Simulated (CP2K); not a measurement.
Propanoic acid has these distinct O atoms: O4 (bonded to C and H) and O5 (bonded to C).

```xyz
11

C    -1.2876    0.4571    0.1788
C    -0.2418   -0.3431   -0.6183
C     1.0407   -0.5021    0.1605
O     1.8172    0.6354    0.0956
O     1.3742   -1.4854    0.8024
H    -1.5127   -0.0359    1.1336
H    -2.2211    0.5338   -0.3931
H    -0.9306    1.4730    0.3897
H    -0.0226    0.1669   -1.5661
H    -0.6147   -1.3498   -0.8396
H     2.5990    0.4501    0.6566
```

Their partial O K spectra (CP2K XAS_TDP, all-electron GAPW, PBEh(45%), aug-cc-pVDZ, TDA, GW2X-corrected core level, no relativity) are given in random order, each times the number of alike atoms.

Gaussian full width 0.5 eV, oscillator strength per eV, alike atoms added, rows of zeros left out:

```
E (eV)  curve 1  curve 2
531.75    0.000    0.001
532.00    0.000    0.012
532.25    0.000    0.056
532.50    0.000    0.067
532.75    0.000    0.020
533.00    0.000    0.002
535.50    0.001    0.000
535.75    0.008    0.001
536.00    0.027    0.003
536.25    0.031    0.002
536.50    0.037    0.001
536.75    0.030    0.004
537.00    0.007    0.005
537.25    0.000    0.004
537.50    0.000    0.003
537.75    0.000    0.004
538.00    0.002    0.004
538.25    0.010    0.007
538.50    0.014    0.007
538.75    0.011    0.007
539.00    0.020    0.009
539.25    0.030    0.006
539.50    0.021    0.004
539.75    0.015    0.005
540.00    0.021    0.008
540.25    0.016    0.007
540.50    0.009    0.006
540.75    0.015    0.011
541.00    0.020    0.016
541.25    0.011    0.020
541.50    0.006    0.019
541.75    0.010    0.007
542.00    0.016    0.004
542.25    0.019    0.009
542.50    0.021    0.014
542.75    0.012    0.011
543.00    0.004    0.009
543.25    0.004    0.007
```

Question: Which curve belongs to which atom?

Curve 1: O4 (bonded to C and H), leading line at 536.10 eV (f = 0.016 an atom), ionisation energy 539.74 eV, term value 3.64 eV. Curve 2: O5 (bonded to C), leading line at 532.41 eV (f = 0.039 an atom), ionisation energy 537.91 eV, term value 5.50 eV. The leading line of an atom is its first one with 35 % of the strongest within 2.5 eV of its lowest line over the strength cut. A line lies at the core ionisation energy, which rises as an atom loses charge to its neighbours or to a π system, less the term value, which is large for a low π* or σ* orbital with weight on that atom.

Run time: 22 s on 2 threads of Arm Neoverse V2, shared host (CP2K, core-level spectrum, PBEh(45%), all-electron, C3H6O2, 11 atoms, basis aug-cc-pVDZ).

[Banner, clock and machine lines of the logs are left out without a mark of their own.]

[Logs are printed without paths, hosts, clocks, repeated set-up lines and the standing remarks that a program may print on its own settings, such as how far it seeks lower states.]

[Hosts, paths, dates, database ids (printed as entryN), source tags and the programs' standing remarks are cut or masked in the printed files.]
